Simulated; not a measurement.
# Simulated STM of Ni monolayer on Al(100), started antiferromagnetic, part 4 of 4

Wanted: filled- and empty-state images of Ni monolayer on Al(100), started antiferromagnetic.

Plane-wave DFT, PBE, built-in PAW (the session's first sound run).

So far, work function, upper face (eV): step 2 (relaxation) 4.27; step 3 (images and spectra) 4.24.

## (5) The same run with other settings: efield.amplitude = -0.3

Level of this step: plane-wave DFT, PBE, built-in PAW; Tersoff-Hamann images.

Another changed input: it repeats the earlier run that gave the images with efield.amplitude to -0.3; its output block differs too.

File input.yaml:

```yaml
crystal:
  lattice:
    - [4.05, 0.0, 0.0]
    - [0.0, 4.05, 0.0]
    - [0.0, 0.0, 25.1]
  atoms:
    - { symbol: Al, position: [0.0, 0.0, 0.3386454183] }
    - { symbol: Al, position: [0.5, 0.5, 0.3386454183] }
    - { symbol: Al, position: [0.0, 0.5, 0.4193227092] }
    - { symbol: Al, position: [0.5, 0.0, 0.4193227092] }
    - { symbol: Al, position: [0.0, 0.0, 0.5023259176] }
    - { symbol: Al, position: [0.5, 0.5, 0.502325929] }
    - { symbol: Al, position: [0.0, 0.5, 0.5855510647] }
    - { symbol: Al, position: [0.5, 0.0, 0.5855510647] }
    - { symbol: Ni, position: [0.0, 0.0, 0.6367316973], spin: 3.0 }
    - { symbol: Ni, position: [0.5, 0.5, 0.6367316315], spin: -3.0 }
magnetization:
  spin_polarized: true
kpoints:
  mp_grid: { grid: [16, 16, 1] }
hamiltonian:
  xc: pbe
scf:
  occupations: { method: fermi_dirac, width: 0.05 }
  convergence: { dr2_threshold: 1.0e-09 }
  n_extra_bands: 22
efield:
  axis: 3
  dipole_correction: true
  ramp_position: 0.97
  ramp_width: 0.06
  amplitude: -0.3
output:
  band_densities: [{ e_range: [-1.0, 0] }, { e_range: [0, 1.0] }]
  write_potential: true
  write_density: true
  volumetric_format: npy
```

Launch:

```console
$ dft run input.yaml --threads 2 --pin off --max-ram 3072MiB --backend cpu --events-out ev --progress --plain --runs-dir out
```

Numbers of over 12 decimals in the logs are rounded to 6 here.

The program printed:

```text
[...]
Crystal: 10 atoms, lattice volume = 411.703 Å³
Basis set: ecut = 420 eV, 8099 PW (Γ)
Bands: 52, of which v1, the nominal top of the filled ones, is band 30 counted from 1 (29 counted from 0)
Symmetry: 8 space group operations
k-points: 45 of 256
[...]
Starting moments: Σ|m| = 6 μB on 2 of 10 sites
[...]
SCF iter   1: F=—  HF=-15976.849421 eV  |F-HF|=—  |Δ(HF+E_count)|=         —  Δρ=5.40e-2 (↑5.40e-2 ↓5.40e-2)  dr2=1.83e1  dr2_m=1.04e1  M=-0.003 μB ∫|m|=0.831 μB  β_m=0.30  ethr=3.10e-3  p=-0.286 e·Å  D=-1.26e-1 V/Å  ΔV_dip=3.16 eV  dr2_dipole=3.35e0  V_vac-E_F(+/−)=4.77/8.46 eV  ⟨swp⟩=9.1  Hψ=25880  notcnv=0  defer=431
[...]
SCF iter  15: F=-15977.931794 eV  HF=-15977.931794 eV  |F-HF|=5.09e-11  |Δ(HF+E_count)|=  5.82e-11  Δρ=2.37e-8 (↑2.37e-8 ↓1.99e-8)  dr2=2.86e-11  dr2_m=4.14e-13  M=0.000 μB ∫|m|=0.000 μB  ethr=1.00e-12  p=-0.290 e·Å  D=-1.28e-1 V/Å  ΔV_dip=3.20 eV  dr2_dipole=8.91e-12  V_vac-E_F(+/−)=2.28/5.93 eV  ⟨swp⟩=22.2  Hψ=30479  notcnv=0
SCF 1 converged in 15 iterations: F = -15977.931794 eV  dr2 = 2.86e-11
[...]
SCF converged after 15 iterations
Magnetization: 0.0000 μB (30.0000 up, 30.0000 down)
Absolute magnetization: 0.0000 μB (∫|ρ↑−ρ↓|, with the PAW one-centre terms)
[...]
Per-site moments (μB) at R_I (Å): [(3.799674773438473e-7, 1.181310), (-3.638534809166741e-7, 1.181310), (2.3812905880889325e-9, 1.181310), (2.381290397403748e-9, 1.181310), (1.1723180827770771e-7, 1.181310), (-1.0909833733162393e-7, 1.181310), (-5.707734230302595e-10, 0.989218), (-5.70773529631323e-10, 0.989218), (1.6857202554713277e-7, 0.989218), (-2.2689810265936626e-7, 0.989218)]
Free energy (F): -15977.931794 eV
[...]
Internal energy: -15977.892620 eV  (E = F + TS)
E sigma→0 (E₀):  -15977.912207 eV
Entropy (-TS):   -0.039174 eV (-3.917 meV/atom)
Fermi energy:    0.899339 eV
Dipole field:    D = -0.127557 V/Å  (p = -0.290220 e·Å, saw-weighted, corrected)
Work function:   not extracted (applied field tilts the vacuum); planar V_es + V_field profile in the machine report
[...]
--- Band table (eV; the first three rows and the last of 90) ---
  k-point 0 ↑: bands = [... 26 lower, 0.2340, 0.2340, 0.4716, 0.8153, 1.4034, 1.4066, 1.6854, 1.6854, ... 18 higher]
  k-point 1 ↑: bands = [... 26 lower, 0.2486, 0.4394, 0.6076, 0.8684, 1.2621, 1.5125, 1.7395, 1.9167, ... 18 higher]
  k-point 2 ↑: bands = [... 26 lower, 0.2349, 0.4197, 0.7224, 1.0168, 1.4639, 1.7348, 1.8854, 2.3874, ... 18 higher]
  k-point 44 ↓: bands = [... 26 lower, -0.1389, -0.1389, 0.0217, 0.0217, 0.0385, 0.0385, 0.9993, 0.9993, ... 18 higher]
--- Band densities, each state counted as filled ---
  window                                       electrons  max residual (eV)  cut levels
  e_range: [-1, 0]                   3.183594 + 3.183594             3.3e-6           0
  e_range: [0, 1]                    2.429688 + 2.429688             4.7e-4           0
```

Wall time 17 min (2 threads of Arm Neoverse N1, shared host); peak memory 2.1 GiB.

Numbers from this step:

* energy at zero smearing: -15977.9122 eV
* dipole along the normal: -0.2902 e·Å
* decay constant at -1 V: 1.036 Å⁻¹
* decay constant at +1 V: 0.8566 Å⁻¹

Tip height over the top atom over a1 and a2. Constant current at the density 6.781e-04 e/Å^3, sample bias -1 V.

Values in Å, 12 rows by 16 columns, each cell a mean:
```
2.62 2.61 2.58 2.53 2.48 2.43 2.38 2.35 2.34 2.36 2.40 2.45 2.51 2.56 2.59 2.61
2.58 2.57 2.55 2.52 2.48 2.44 2.42 2.40 2.39 2.40 2.43 2.46 2.50 2.53 2.56 2.58
2.52 2.51 2.50 2.49 2.48 2.48 2.47 2.47 2.47 2.47 2.47 2.48 2.49 2.50 2.51 2.52
2.44 2.45 2.46 2.47 2.49 2.51 2.53 2.54 2.54 2.54 2.52 2.50 2.48 2.46 2.45 2.44
2.37 2.38 2.41 2.46 2.50 2.54 2.58 2.60 2.60 2.59 2.56 2.53 2.48 2.44 2.40 2.37
2.33 2.35 2.39 2.45 2.51 2.56 2.60 2.62 2.63 2.61 2.58 2.54 2.48 2.42 2.37 2.34
2.34 2.36 2.40 2.45 2.51 2.56 2.59 2.61 2.62 2.61 2.58 2.53 2.48 2.43 2.38 2.35
2.39 2.40 2.43 2.46 2.50 2.53 2.56 2.58 2.58 2.57 2.55 2.52 2.48 2.44 2.42 2.40
2.47 2.47 2.47 2.48 2.49 2.50 2.51 2.52 2.52 2.51 2.50 2.49 2.48 2.48 2.47 2.47
2.54 2.54 2.52 2.50 2.48 2.46 2.45 2.44 2.44 2.45 2.46 2.47 2.49 2.51 2.53 2.54
2.60 2.59 2.56 2.53 2.48 2.44 2.40 2.37 2.37 2.38 2.41 2.46 2.50 2.54 2.58 2.60
2.63 2.61 2.58 2.54 2.48 2.42 2.37 2.34 2.33 2.35 2.39 2.45 2.51 2.56 2.60 2.62
```
Columns: a1 from 0 to 0.967; rows upwards: a2 from 0 to 0.967.

Tip height over the top atom over a1 and a2. Constant current at the density 6.781e-04 e/Å^3, sample bias -1 V, tip polarisation 0.4 along the up spin.

Ten even steps from '_' (2.32 Å) to '@' (2.63 Å), each cell a mean:
```
@@@@@@@@%%####**++==--::..__________..::--==++**####%%@@@@@@
@@@@@@%%%%##****++==--::......__......::--==++****##%%%%@@@@
%%%%%%%%####**++++==----::::::..::::::----==++++**####%%%%%%
########******++++====------------------====++++******######
**********++++++++++======================++++++++++********
++++++++++++++++++++++++++**********++++++++++++++++++++++++
--------======++++++****##############****++++++======------
::::::::----==++++****####%%%%%%%%%%####****++++==----::::::
......::::--==++++**##%%%%%%@@@@@@%%%%%%##**++++==--::::....
______..::--==++**####%%@@@@@@@@@@@@@@%%####**++==--::..____
______..::--==++**####%%@@@@@@@@@@@@@@%%####**++==--::..____
______..::--==++**####%%@@@@@@@@@@@@@@%%####**++==--::..____
__......::--==++****##%%%%@@@@@@@@@@%%%%##****++==--::......
..::::::----==++++**####%%%%%%%%%%%%%%####**++++==----::::::
----------====++++******##############******++++====--------
============++++++++++******************++++++++++==========
******++++++++++++++++++++++++++++++++++++++++++++++++++****
########****++++++======--------------======++++++****######
%%%%%%####****++++==----::::::::::::::----==++++****####%%%%
@@@@%%%%%%##**++++==--::::..........::::--==++++**##%%%%%%@@
@@@@@@@@%%####**++==--::..__________..::--==++**####%%@@@@@@
@@@@@@@@%%####**++==--::..__________..::--==++**####%%@@@@@@
```
Columns: a1 from 0 to 0.967; rows upwards: a2 from 0 to 0.967.

Tip height over the top atom over a1 and a2. Constant current at the density 2.428e-03 e/Å^3, sample bias +1 V.

Values in Å, 12 rows by 16 columns, each cell a mean:
```
2.57 2.56 2.55 2.52 2.49 2.46 2.43 2.42 2.41 2.42 2.45 2.47 2.51 2.53 2.56 2.57
2.55 2.54 2.53 2.51 2.49 2.47 2.45 2.44 2.44 2.45 2.46 2.48 2.50 2.52 2.54 2.55
2.51 2.51 2.50 2.50 2.49 2.49 2.49 2.49 2.49 2.49 2.49 2.49 2.50 2.50 2.51 2.51
2.47 2.47 2.48 2.49 2.50 2.51 2.52 2.53 2.53 2.52 2.52 2.50 2.49 2.48 2.47 2.47
2.43 2.44 2.45 2.48 2.50 2.53 2.55 2.56 2.56 2.55 2.54 2.52 2.49 2.47 2.44 2.43
2.41 2.42 2.44 2.47 2.51 2.54 2.56 2.57 2.58 2.57 2.55 2.52 2.49 2.46 2.43 2.41
2.41 2.42 2.45 2.47 2.51 2.53 2.56 2.57 2.57 2.56 2.55 2.52 2.49 2.46 2.43 2.42
2.44 2.45 2.46 2.48 2.50 2.52 2.54 2.55 2.55 2.54 2.53 2.51 2.49 2.47 2.45 2.44
2.49 2.49 2.49 2.49 2.50 2.50 2.51 2.51 2.51 2.51 2.50 2.50 2.49 2.49 2.49 2.49
2.53 2.52 2.52 2.50 2.49 2.48 2.47 2.47 2.47 2.47 2.48 2.49 2.50 2.51 2.52 2.53
2.56 2.55 2.54 2.52 2.49 2.47 2.44 2.43 2.43 2.44 2.45 2.48 2.50 2.53 2.55 2.56
2.58 2.57 2.55 2.52 2.49 2.46 2.43 2.41 2.41 2.42 2.44 2.47 2.51 2.54 2.56 2.57
```
Columns: a1 from 0 to 0.967; rows upwards: a2 from 0 to 0.967.

Tip height over the top atom over a1 and a2. Constant current at the density 2.428e-03 e/Å^3, sample bias +1 V, tip polarisation 0.4 along the up spin.

Values in Å, 12 rows by 16 columns, each cell a mean:
```
2.57 2.56 2.55 2.52 2.49 2.46 2.43 2.42 2.41 2.42 2.45 2.47 2.51 2.53 2.56 2.57
2.55 2.54 2.53 2.51 2.49 2.47 2.45 2.44 2.44 2.45 2.46 2.48 2.50 2.52 2.54 2.55
2.51 2.51 2.50 2.50 2.49 2.49 2.49 2.49 2.49 2.49 2.49 2.49 2.50 2.50 2.51 2.51
2.47 2.47 2.48 2.49 2.50 2.51 2.52 2.53 2.53 2.52 2.52 2.50 2.49 2.48 2.47 2.47
2.43 2.44 2.45 2.48 2.50 2.53 2.55 2.56 2.56 2.55 2.54 2.52 2.49 2.47 2.44 2.43
2.41 2.42 2.44 2.47 2.51 2.54 2.56 2.57 2.58 2.57 2.55 2.52 2.49 2.46 2.43 2.41
2.41 2.42 2.45 2.47 2.51 2.53 2.56 2.57 2.57 2.56 2.55 2.52 2.49 2.46 2.43 2.42
2.44 2.45 2.46 2.48 2.50 2.52 2.54 2.55 2.55 2.54 2.53 2.51 2.49 2.47 2.45 2.44
2.49 2.49 2.49 2.49 2.50 2.50 2.51 2.51 2.51 2.51 2.50 2.50 2.49 2.49 2.49 2.49
2.53 2.52 2.52 2.50 2.49 2.48 2.47 2.47 2.47 2.47 2.48 2.49 2.50 2.51 2.52 2.53
2.56 2.55 2.54 2.52 2.49 2.47 2.44 2.43 2.43 2.44 2.45 2.48 2.50 2.53 2.55 2.56
2.58 2.57 2.55 2.52 2.49 2.46 2.43 2.41 2.41 2.42 2.44 2.47 2.51 2.54 2.56 2.57
```
Columns: a1 from 0 to 0.967; rows upwards: a2 from 0 to 0.967.

| quantity | this run | earlier run | difference |
| --- | --- | --- | --- |
| dipole along the normal (e·Å) | -0.2902 | 0.001837 | -0.29 |
| decay constant at -1 V (Å⁻¹) | 1.036 | 1.256 | -0.22 |
| corrugation at -1 V, setpoint from 2.5 Å (Å) | 0.3086 | 0.3223 | -0.014 |
| corrugation at -1 V, setpoint from 2.5 Å, polarised tip (Å) | 0.3086 | 0.3223 | -0.014 |
| decay constant at +1 V (Å⁻¹) | 0.8566 | 0.9896 | -0.13 |
| corrugation at +1 V, setpoint from 2.5 Å (Å) | 0.1742 | 0.1676 | 0.0066 |

The applied field differs between the two, so the dipoles differ in any case.

Besides the dipole, what moves beyond 0.01 in its unit (for the dipole 0.5 % and 5e-5 e·Å, for corrugations under 0.1 Å a tenth of their size): decay constant at -1 V (-0.219 Å⁻¹), decay constant at +1 V (-0.133 Å⁻¹), corrugation at -1 V, setpoint from 2.5 Å, polarised tip (-0.0137 Å) and corrugation at -1 V, setpoint from 2.5 Å (-0.0137 Å).

## (6) Outcome

```
work function                                                         : 4.24 eV
filled states, sample bias -0.3 V, setpoint the mean density at 2.5 Å : corrugation 0.29 Å, highest over Ni
filled states, sample bias -0.3 V, setpoint the mean density at 4 Å   : corrugation 0.072 Å, highest over Ni
filled states, sample bias -1 V, setpoint the mean density at 2.5 Å   : corrugation 0.32 Å, highest over Ni
filled states, sample bias -1 V, setpoint the mean density at 4 Å     : corrugation 0.085 Å, highest over Ni
filled states, sample bias -2 V, setpoint the mean density at 2.5 Å   : corrugation 0.19 Å, highest over Ni
filled states, sample bias -2 V, setpoint the mean density at 4 Å     : corrugation 0.037 Å, highest over Ni
empty states, sample bias +0.3 V, setpoint the mean density at 2.5 Å  : corrugation 0.17 Å, highest over Ni
empty states, sample bias +0.3 V, setpoint the mean density at 4 Å    : corrugation 0.024 Å, highest over Ni
empty states, sample bias +1 V, setpoint the mean density at 2.5 Å    : corrugation 0.17 Å, highest over Ni
empty states, sample bias +1 V, setpoint the mean density at 4 Å      : corrugation 0.025 Å, highest over Ni
empty states, sample bias +2 V, setpoint the mean density at 2.5 Å    : corrugation 0.21 Å, highest over Ni
empty states, sample bias +2 V, setpoint the mean density at 4 Å      : corrugation 0.040 Å, highest over Ni
```

**Reading.** The bright spots lie over Ni in the filled states and over Ni in the empty states, with corrugations from 0.024 to 0.32 Å. Between 3 and 5 Å the density falls as exp(−2κz) with κ from 0.99 to 1.27 Å⁻¹, so the current drops by a factor of 7.2 to 13 per ångström. The Tersoff-Hamann model takes an s-wave tip and leaves out forces between tip and sample. Images nearer than 3 Å are at the edge of what it can describe. The in-plane cell was held at the value typed in, not relaxed. The magnetic order is the one reached from the typed start; other orders were not compared.

[Logs are printed without paths, hosts, clocks, repeated set-up lines and the standing remarks that a program may print on its own settings, such as how far it seeks lower states.]

[Hosts, paths, dates, database ids (printed as entryN), source tags and the programs' standing remarks are cut or masked in the printed files.]
